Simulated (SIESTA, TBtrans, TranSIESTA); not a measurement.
# Transport through 11 atomic layers of AlAs(001), As-terminated, between Al(100) leads (relaxed at zero bias, lead layers held), part 2 of 3

A study of how the conductance of 11 atomic layers of AlAs(001), As-terminated, between Al(100) leads (relaxed at zero bias, lead layers held) changes with the level of theory. The current runs along the third cell vector; the first and last atoms are layers of the leads.

SIESTA 5.4.2, TranSIESTA 5.4.2 and TBtrans 5.4.2; PBE, numerical atomic orbitals (DZP), PseudoDojo norm-conserving files converted to PSML; other levels are named step by step (the session's first sound run).

So far. Step 2 (Relaxation with the leads held): The path lists 9 of the run's 10 geometries; the energy of the last one is missing from the table. From the first geometry to the last the energy changes by -1.34 eV. Step 3 (The electrode): SIESTA lists orbital radii in bohr. The longest on the lead's atoms, 7.97 bohr, is 4.22 Å, so two such orbitals overlap up to 8.43 Å; the nearest atoms of layers two apart are 10.30 Å apart.

## (4) The junction at zero bias

This step: PBE, numerical atomic orbitals (DZP), PseudoDojo norm-conserving files converted to PSML; open system by non-equilibrium Green functions (TranSIESTA 5.4.2).

System of this step: 11 atomic layers of AlAs(001), As-terminated, between Al(100) leads as built, then relaxed. The cell holds 37 atoms: 31 Al and 6 As. Cell: a = 4.040 Å, b = 4.040 Å, c = 41.480 Å, α = 90.0°, β = 90.0°, γ = 90.0°. Regions: left electrode layer, 8 atoms (8 Al); scattering region, 21 atoms (15 Al and 6 As); right electrode layer, 8 atoms (8 Al). The structure's axis is c.

Now the junction itself. A periodic cycle gives a start, then the density is found from Green functions with open boundaries, summed on a complex contour that starts below the deepest valence shell.

Input file DEV.fdf:

```
SystemLabel DEV
NumberOfAtoms 37
NumberOfSpecies 2
%block ChemicalSpeciesLabel
  1 13 Al
  2 33 As
%endblock ChemicalSpeciesLabel
LatticeConstant 1.0 Ang
%block LatticeVectors
  4.040000 0.000000 0.000000
  0.000000 4.040000 0.000000
  0.000000 0.000000 41.479798
%endblock LatticeVectors
AtomicCoordinatesFormat Ang
%block AtomicCoordinatesAndAtomicSpecies
  0.000000 0.000000 1.010000 1
  2.020000 2.020000 1.010000 1
  2.020000 0.000000 3.030000 1
  0.000000 2.020000 3.030000 1
  0.000000 0.000000 5.050000 1
  2.020000 2.020000 5.050000 1
  2.020000 0.000000 7.070000 1
  0.000000 2.020000 7.070000 1
  0.000000 0.000000 8.920455 1
  2.020000 2.020000 9.006023 1
  2.020000 0.000000 10.750033 1
  0.000000 2.020000 10.945330 1
  -0.000000 -0.000000 12.684081 2
  2.020000 -0.000000 14.151825 1
  2.020000 2.020000 15.548053 2
  0.000000 2.020000 16.948656 1
  -0.000000 -0.000000 18.339592 2
  2.020000 -0.000000 19.729881 1
  2.020000 2.020000 21.121022 2
  -0.000000 2.020000 22.511427 1
  -0.000000 0.000000 23.912558 2
  2.020000 -0.000000 25.309892 1
  2.020000 2.020000 26.779781 2
  2.020000 -0.000000 28.716004 1
  0.000000 2.020000 28.519580 1
  0.000000 0.000000 30.471715 1
  2.020000 2.020000 30.563578 1
  2.020000 0.000000 32.442789 1
  -0.000000 2.020000 32.457539 1
  0.000000 0.000000 34.409798 1
  2.020000 2.020000 34.409798 1
  2.020000 0.000000 36.429798 1
  0.000000 2.020000 36.429798 1
  0.000000 0.000000 38.449798 1
  2.020000 2.020000 38.449798 1
  2.020000 0.000000 40.469798 1
  0.000000 2.020000 40.469798 1
%endblock AtomicCoordinatesAndAtomicSpecies
XC.Functional GGA
XC.Authors PBE
PAO.BasisSize DZP
PAO.EnergyShift 0.01 Ry
PAO.SplitNorm 0.15
Mesh.Cutoff 250 Ry
ElectronicTemperature 300 K
Spin non-polarized
MaxSCFIterations 200
SCF.MustConverge true
SCF.DM.Tolerance 0.002
SCF.H.Tolerance 0.03 eV
TS.SCF.DM.Tolerance 0.0001
TS.SCF.H.Tolerance 2.205e-04 Ry
SCF.Mixer.Method Pulay
SCF.Mixer.Weight 0.05
SCF.Mixer.History 10
WriteMullikenPop 1
%block kgrid.MonkhorstPack
  6 0 0 0.0
  0 6 0 0.0
  0 0 2 0.0
%endblock kgrid.MonkhorstPack
%block TS.Elecs
  Left
  Right
%endblock TS.Elecs
%block TS.Elec.Left
  HS ELEC.TSHS
  DM-init bulk
  chemical-potential Left
  semi-inf-direction -A3
  electrode-position 1
  bulk true
  Eta 0.0001 eV
  Out-of-core true
  tbt.Out-of-core false
%endblock TS.Elec.Left
%block TS.Elec.Right
  HS ELEC.TSHS
  DM-init bulk
  chemical-potential Right
  semi-inf-direction +A3
  electrode-position end -1
  bulk true
  Eta 0.0001 eV
  Out-of-core true
  tbt.Out-of-core false
%endblock TS.Elec.Right
%block TS.ChemPots
  Left
  Right
%endblock TS.ChemPots
%block TS.ChemPot.Left
  mu V/2
  contour.eq
    begin
      C-Left
      T-Left
    end
%endblock TS.ChemPot.Left
%block TS.Contour.C-Left
  part circle
  from -60.0 eV + V/2 to -10 kT + V/2
  points 40
  method g-legendre
%endblock TS.Contour.C-Left
%block TS.Contour.T-Left
  part tail
  from prev to inf
  points 10
  method g-fermi
%endblock TS.Contour.T-Left
%block TS.ChemPot.Right
  mu -V/2
  contour.eq
    begin
      C-Right
      T-Right
    end
%endblock TS.ChemPot.Right
%block TS.Contour.C-Right
  part circle
  from -60.0 eV - V/2 to -10 kT - V/2
  points 40
  method g-legendre
%endblock TS.Contour.C-Right
%block TS.Contour.T-Right
  part tail
  from prev to inf
  points 10
  method g-fermi
%endblock TS.Contour.T-Right
TS.Elecs.Neglect.Principal true
TS.Contours.Eq.Pole 2.5 eV
%block TS.Contours.nEq
  neq
%endblock TS.Contours.nEq
%block TS.Contour.nEq.neq
  part line
  from -|V|/2 - 5 kT to |V|/2 + 5 kT
  delta 0.02 eV
  method mid-rule
%endblock TS.Contour.nEq.neq
Diag.ParallelOverK true
SaveElectrostaticPotential true
DM.UseSaveDM true
SolutionMethod transiesta
TS.Voltage 0 eV
TS.SCF.dQ.Converge false
TS.Contours.nEq.Eta 0.005 eV
```

Launch:

```console
$ OMP_NUM_THREADS=1 mpirun -n 4 siesta DEV.fdf > dzp.scf0.out
```

What it wrote:

```text
[set-up: chosen lines alone; mixer, timer, moment and ruler lines and repeats of a warning are left out throughout]
                           *  WELCOME TO SIESTA  *
reinit: Reading from file DEV.fdf
reinit: System Label: DEV
Semicore shell(s) with 10 electrons included in the valence for As
# WARNING: This information might be incomplete!
siesta: System type = bulk
initatomlists: Number of atoms, orbitals, and projectors:     37   511   666
redata: Spin configuration                          = none
redata: Mesh Cutoff                                 =   250.0000 Ry
redata: Max. number of SCF Iter                     =      200
Total number of electrons:   183.000000
siesta: k-grid: Number of k-points = 46
Electrode: Left has very few k-points in the semi-infinite direction, at least 20 is recommended.
ts: Voltage                                         =    0.0000 Volts
ts: Electronic temperature                          =  300.000000 K
ts: Solution method                                 =    BTD
ts:           >> Electrodes <<
ts: >> Left
ts:   Semi-infinite direction for electrode         = negative wrt. E3
ts:   Chemical shift                                =    0.000000 eV
ts:   Electronic temperature                        =  300.000000 K
ts:   Bulk H, S in electrode region                 =    T
ts: >> Right
ts:   Semi-infinite direction for electrode         = positive wrt. E3
ts:   Chemical shift                                =    0.000000 eV
ts:   Electronic temperature                        =  300.000000 K
ts:   Bulk H, S in electrode region                 =    T
ts:            >> Residual contour <<
ts:    Number of poles                              =   16
ts:          >> Equilibrium contour <<
 Left principal cell is perfect!
 Right principal cell is perfect!
Attempting to read DM, EDM from TSDE file... Failed...
Attempting to read DM from file... Failed...
transiesta: Initialization run using siesta
InitMesh: MESH = 40 x 40 x 400 = 640000
InitMesh: Mesh cutoff (required, used) =   250.000   257.009 Ry
[...]
iscf     Eharris(eV)        E_KS(eV)     FreeEng(eV)     dDmax    Ef(eV) dHmax(eV)
   scf:    1   -19087.566295   -19232.396330   -19232.417328  1.777185 -4.465422 69.510309
   scf:    2   -17675.770298   -18809.806809   -18809.841137  0.385008 -5.789400270.114026
   scf:    3   -19243.731196   -19265.249201   -19265.269007  0.294624 -4.569707 10.886818
   scf:    4   -19256.724440   -19263.064429   -19263.084539  0.029670 -4.592861 17.761298
   scf:    5   -19266.003259   -19265.916662   -19265.936172  0.015129 -4.609751  7.202552
[... further lines left out ...]
ts-scf:  198   -53074.362817    85364.670404    85364.670404391.751220 -4.875456**********
ts-q:   205.705    21.608    -8.429    21.608  -130.906 -0.710E+02
ts-scf:  199    10072.534620    43608.421262    43608.421262113.766844 -4.875456**********
ts-q:   195.774    21.608     1.402    21.608  -116.388 -0.566E+02
ts-scf:  200    28571.065689    33927.438008    33927.438008 55.694825 -4.875456**********
SCF_NOT_CONV: SCF did not converge in maximum number of steps (required).
[...]
Stopping Program from Node:    0
```

Wall time 72 min (4 MPI ranks of Arm Neoverse N1, shared host); peak memory 1.8 GiB.

No converged result was reached; the numbers in the log don't describe the system.

The cycle did not converge within its cap.

## (5) The junction at zero bias, case periodic cell

This step: PBE, numerical atomic orbitals (DZP), PseudoDojo norm-conserving files converted to PSML; periodic run of the junction (SIESTA 5.4.2).

Changed here: periodic cell. A periodic run needs no contour and no self-energies in its cycle; at zero bias it agrees with the open one where the leads screen well.

Edit DEV.fdf of step 4 so:

```diff
@@ -63,6 +63,4 @@
 SCF.MustConverge true
-SCF.DM.Tolerance 0.002
-SCF.H.Tolerance 0.03 eV
-TS.SCF.DM.Tolerance 0.0001
-TS.SCF.H.Tolerance 2.205e-04 Ry
+SCF.DM.Tolerance 0.0001
+SCF.H.Tolerance 0.001 eV
 SCF.Mixer.Method Pulay
@@ -160,5 +158,3 @@
 DM.UseSaveDM true
-SolutionMethod transiesta
-TS.Voltage 0 eV
-TS.SCF.dQ.Converge false
-TS.Contours.nEq.Eta 0.005 eV
+SolutionMethod diagon
+TS.HS.Save true
```

Launch:

```console
$ OMP_NUM_THREADS=1 mpirun -n 4 siesta DEV.fdf > periodic.scf0.out
```

What it wrote:

```text
[...]
initatomlists: Number of atoms, orbitals, and projectors:     37   511   666
siesta: k-grid: Number of k-points = 46
Attempting to read DM from file... Failed...
InitMesh: MESH = 40 x 40 x 400 = 640000
[...]
iscf     Eharris(eV)        E_KS(eV)     FreeEng(eV)     dDmax    Ef(eV) dHmax(eV)
[...]
scf:   19   -19266.359028   -19266.359025   -19266.377355  0.000039 -4.210416  0.003510
   scf:   20   -19266.359033   -19266.359030   -19266.377359  0.000078 -4.210258  0.002171
   scf:   21   -19266.359032   -19266.359031   -19266.377361  0.000065 -4.210152  0.001605
   scf:   22   -19266.359033   -19266.359032   -19266.377361  0.000043 -4.210087  0.000841
[...]
SCF Convergence by DM+H criterion
max |DM_out - DM_in|         :     0.0000430197
max |H_out - H_in|      (eV) :     0.0008414399
SCF cycle converged after 22 iterations
siesta:         Total =  -19266.359032
siesta:         Fermi =      -4.210087
Job completed
```

It took 6.6 min on 4 MPI ranks; peak memory 1.8 GiB.

Counted from each run's Fermi level, the end layer's on-site energies lie 0.076 eV from those of the bulk electrode, a step that scatters a little.

## (6) T(E) at 0 V

This step: PBE, numerical atomic orbitals (DZP), PseudoDojo norm-conserving files converted to PSML; Hamiltonian of the periodic cell between leads' self-energies (TBtrans 5.4.2).

With the Hamiltonian fixed, the transmission follows on an energy grid along the real axis; no further self-consistency is needed.

Input file TBT.fdf:

```
TS.Voltage 0 eV
TBT.HS DEV.TSHS
%block TBT.k
  12 0 0 0.0
  0 12 0 0.0
  0 0 1 0.0
%endblock TBT.k
%block TBT.Contour.line
  from -0.62 eV to 0.62 eV
  delta 0.04 eV
  method mid-rule
%endblock TBT.Contour.line
TBT.T.Bulk true
TBT.DOS.Gf true
TBT.T.Eig 0
TBT.Elecs.Eta 0.0001 eV
%include DEV.fdf
```

Launch:

```console
$ OMP_NUM_THREADS=1 mpirun -n 4 tbtrans TBT.fdf > periodic.tbt0.out
```

What it wrote:

```text
[set-up: chosen lines alone; mixer, timer, moment and ruler lines and repeats of a warning are left out throughout]
                           *  WELCOME TO TBtrans  *
reinit: Reading from file TBT.fdf
reinit: System Label: DEV
tbt: Number of transport k-points = 74
tbt: Electronic temperature (reference)             =  300.0000 K
tbt: No applied bias
tbt:           >> Electrodes <<
tbt: >> Left
tbt:   Chemical shift                               =    0.000000 eV
tbt:   Electronic temperature                       =  300.000000 K
tbt:   Electrode self-energy imaginary Eta          =  0.1000E-03 eV
tbt: >> Right
tbt:   Chemical shift                               =    0.000000 eV
tbt:   Electronic temperature                       =  300.000000 K
tbt:   Electrode self-energy imaginary Eta          =  0.1000E-03 eV
ts:              >> TBtrans contour <<
 Left principal cell is perfect!
 Right principal cell is perfect!
Region (21): [A]-device
  [ 9 -- 29 ]
  [ 1 -- 8 ]
  [ 9 -- 14 ]
  [ 30 -- 37 ]
  [ 23 -- 29 ]
Region (4): [TRI] device region
tbt: [memory] sum of electrode and sparse: 24.684 MB
tbt: Estimated file size of DEV.TBT.nc: 4.506 MB
[...]
Currents (ensure entire Fermi function window):
Left -> Right, V [V] / I [A]:  0.00000     V /  0.00000     A
Left -> Right, V [V] / P [W]:  0.00000     V /  0.00000     W
```

The job ended after 2.3 min (4 MPI ranks; peak memory 0.27 GiB).

This step gave:

```yaml
transmission_at_the_fermi_level: 0.005679
open_channels_of_the_lead: 3.173
conductance: 0.005939 G₀
conductance_per_area: 2.82e12 S/m²
```

One spin. The transmission by energy, zero at the Fermi level:

energy (eV), transmission and a bar:
```
   -0.600     0.0026 
   -0.560     0.0026 
   -0.520     0.0026 
   -0.480     0.0026 
   -0.440     0.0030 
   -0.400     0.0078 ##
   -0.360     0.0060 ##
   -0.320     0.0070 ##
   -0.280     0.0075 ##
   -0.240     0.0072 ##
   -0.200     0.0088 ###
   -0.160     0.0112 ####
   -0.120     0.0098 ###
   -0.080     0.0064 ##
   -0.040     0.0060 ##
    0.000     0.0057 #
    0.040     0.0055 #
    0.080     0.0065 ##
    0.120     0.0066 ##
    0.160     0.0070 ##
    0.200     0.0079 ##
    0.240     0.0087 ###
    0.280     0.0101 ###
    0.320     0.0128 #####
    0.360     0.0199 ########
    0.400     0.0233 #########
    0.440     0.0257 ##########
    0.480     0.0250 ##########
    0.520     0.0318 #############
    0.560     0.0489 #####################
    0.600     0.0691 ##############################
```

At the mean Fermi level; k in fractions of b1, b2. Transmission by k, the first 40 of 74 rows:

```
      k1       k2    weight         t
 -0.4167        0   0.01389   0.01197
 -0.3333        0   0.01389   0.03118
   -0.25        0   0.01389   0.01689
 -0.1667        0   0.01389   0.01213
-0.08333        0   0.01389   0.04172
       0        0  0.006944   0.01905
     0.5        0  0.006944   1.58e-8
 -0.4167  0.08333   0.01389   4.67e-5
 -0.3333  0.08333   0.01389  0.003737
   -0.25  0.08333   0.01389   9.90e-4
 -0.1667  0.08333   0.01389  0.001449
-0.08333  0.08333   0.01389  0.002802
       0  0.08333   0.01389    0.0399
 0.08333  0.08333   0.01389  0.002802
  0.1667  0.08333   0.01389  0.001449
    0.25  0.08333   0.01389   9.90e-4
  0.3333  0.08333   0.01389  0.003737
  0.4167  0.08333   0.01389   4.67e-5
     0.5  0.08333   0.01389   8.67e-5
 -0.4167   0.1667   0.01389   3.22e-4
 -0.3333   0.1667   0.01389   4.21e-4
   -0.25   0.1667   0.01389   7.68e-4
 -0.1667   0.1667   0.01389  0.001036
-0.08333   0.1667   0.01389  0.001691
       0   0.1667   0.01389    0.0127
 0.08333   0.1667   0.01389  0.001691
  0.1667   0.1667   0.01389  0.001036
    0.25   0.1667   0.01389   7.68e-4
  0.3333   0.1667   0.01389   4.21e-4
  0.4167   0.1667   0.01389   3.22e-4
     0.5   0.1667   0.01389   1.26e-4
 -0.4167     0.25   0.01389   8.32e-4
 -0.3333     0.25   0.01389  0.003947
   -0.25     0.25   0.01389  0.001359
 -0.1667     0.25   0.01389   7.05e-4
-0.08333     0.25   0.01389   7.95e-4
       0     0.25   0.01389   0.02037
 0.08333     0.25   0.01389   7.95e-4
  0.1667     0.25   0.01389   7.05e-4
    0.25     0.25   0.01389  0.001359
```

Mulliken DOS an atom, one spin over height of the atomic layer and energy from the Fermi level.

Ten even steps from '0' (0.005 states/eV) to '9' (0.249 states/eV), each cell a mean:
```
6966221212266986
6966211112267986
6955110001155976
5966110001166976
5855110001155875
6855110001155876
5854100000145765
5854100000145765
6954100000145765
6854100000145775
6843000000034776
6743000000034776
6743000000034776
7843000000034777
7843100000134887
6843000000034786
5743100000134776
5642000000134665
5642000000024665
6632000000023676
5642000000024675
5642000000024665
```
Columns: height of the atomic layer (Å) from 8.96 to 32.5 (not evenly spaced); rows upwards: energy from the Fermi level (eV) from -0.6 to 0.6.

One spin. Open channels of the lead against energy, zero at the Fermi level:

```
energy (eV)  open channels of the lead
     -0.600                       3.06
     -0.560                       3.01
     -0.520                       3.01
     -0.480                       3.01
     -0.440                       3.01
     -0.400                       3.06
     -0.360                       3.12
     -0.320                       3.14
     -0.280                       3.14
     -0.240                       3.20
     -0.200                       3.26
     -0.160                       3.26
     -0.120                       3.26
     -0.080                       3.31
     -0.040                       3.31
      0.000                       3.17
      0.040                       3.23
      0.080                       3.23
      0.120                       3.17
      0.160                       3.13
      0.200                       3.13
      0.240                       3.13
      0.280                       3.19
      0.320                       3.35
      0.360                       3.35
      0.400                       3.35
      0.440                       3.30
      0.480                       3.33
      0.520                       3.55
      0.560                       3.55
      0.600                       3.66
```

One spin; device region. The density of states, device by energy, zero at the Fermi level; read off at these points:

energy (eV), density of states, device (states/eV) and a bar from the least value:
```
   -0.600       1.96 
   -0.560       1.99 #
   -0.480       2.13 ###
   -0.440       2.01 #
   -0.360       2.10 ###
   -0.320       2.21 #####
   -0.240       2.45 #########
   -0.200       2.55 ###########
   -0.160       2.50 ##########
   -0.080       2.32 #######
   -0.040       2.33 #######
    0.000       2.32 #######
    0.040       2.43 #########
    0.080       2.34 #######
    0.120       2.63 #############
    0.160       2.26 ######
    0.200       2.37 ########
    0.240       2.33 #######
    0.320       2.69 ##############
    0.360       2.64 #############
    0.440       2.76 ###############
    0.480       2.89 ##################
    0.560       3.54 ##############################
    0.600       2.89 ##################
```

The conductance is 0.00594 G0. By hand: With G0 = 2e²/h = 77.48 µS, G = 0.00594 × 77.48 µS = 0.460 µS, a resistance of 2.17 MΩ a cell. Per area that is a resistance of 0.355 Ω µm². The largest transmission lies at k = (-0.08, 0.00), 0.042.

## (7) The junction at zero bias, case basis SZP, periodic cell

This step: PBE, numerical atomic orbitals (SZP), PseudoDojo norm-conserving files converted to PSML; periodic run of the junction (SIESTA 5.4.2).

Changed here: basis SZP, periodic cell. A smaller basis is cheaper as a rule and a larger one more complete; the conductance shows what that is worth. The electrode was run again at this level first.

Edit DEV.fdf of step 5 so:

```diff
@@ -55,3 +55,3 @@
 XC.Authors PBE
-PAO.BasisSize DZP
+PAO.BasisSize SZP
 PAO.EnergyShift 0.01 Ry
```

Launch:

```console
$ OMP_NUM_THREADS=1 mpirun -n 4 siesta DEV.fdf > szp.scf0.out
```

What it wrote:

```text
[...]
initatomlists: Number of atoms, orbitals, and projectors:     37   363   666
siesta: k-grid: Number of k-points = 46
Attempting to read DM from file... Failed...
InitMesh: MESH = 40 x 40 x 400 = 640000
[...]
iscf     Eharris(eV)        E_KS(eV)     FreeEng(eV)     dDmax    Ef(eV) dHmax(eV)
[...]
scf:   22   -19255.114392   -19255.114390   -19255.134355  0.000065 -4.216363  0.001484
   scf:   23   -19255.114391   -19255.114391   -19255.134355  0.000015 -4.216343  0.001188
   scf:   24   -19255.114391   -19255.114391   -19255.134356  0.000025 -4.216332  0.001070
   scf:   25   -19255.114392   -19255.114392   -19255.134356  0.000021 -4.216309  0.000808
[...]
SCF Convergence by DM+H criterion
max |DM_out - DM_in|         :     0.0000206576
max |H_out - H_in|      (eV) :     0.0008083282
SCF cycle converged after 25 iterations
siesta:         Total =  -19255.114392
siesta:         Fermi =      -4.216309
Job completed
```

Elapsed: 4 min, on 4 MPI ranks; peak memory 1.4 GiB.

Counted from each run's Fermi level, the end layer's on-site energies lie 0.078 eV from those of the bulk electrode, a step that scatters a little. The largest force on an atom between the electrode layers is 0.55 eV/Å.

(Continued in part 3 of 3.)

[Logs are printed without paths, hosts, clocks, repeated set-up lines and the standing remarks that a program may print on its own settings, such as how far it seeks lower states.]

[Hosts, paths, dates, database ids (printed as entryN), source tags and the programs' standing remarks are cut or masked in the printed files.]

[The hand estimate by Mott's formula is printed only where it lies within 25 % of the full integral.]
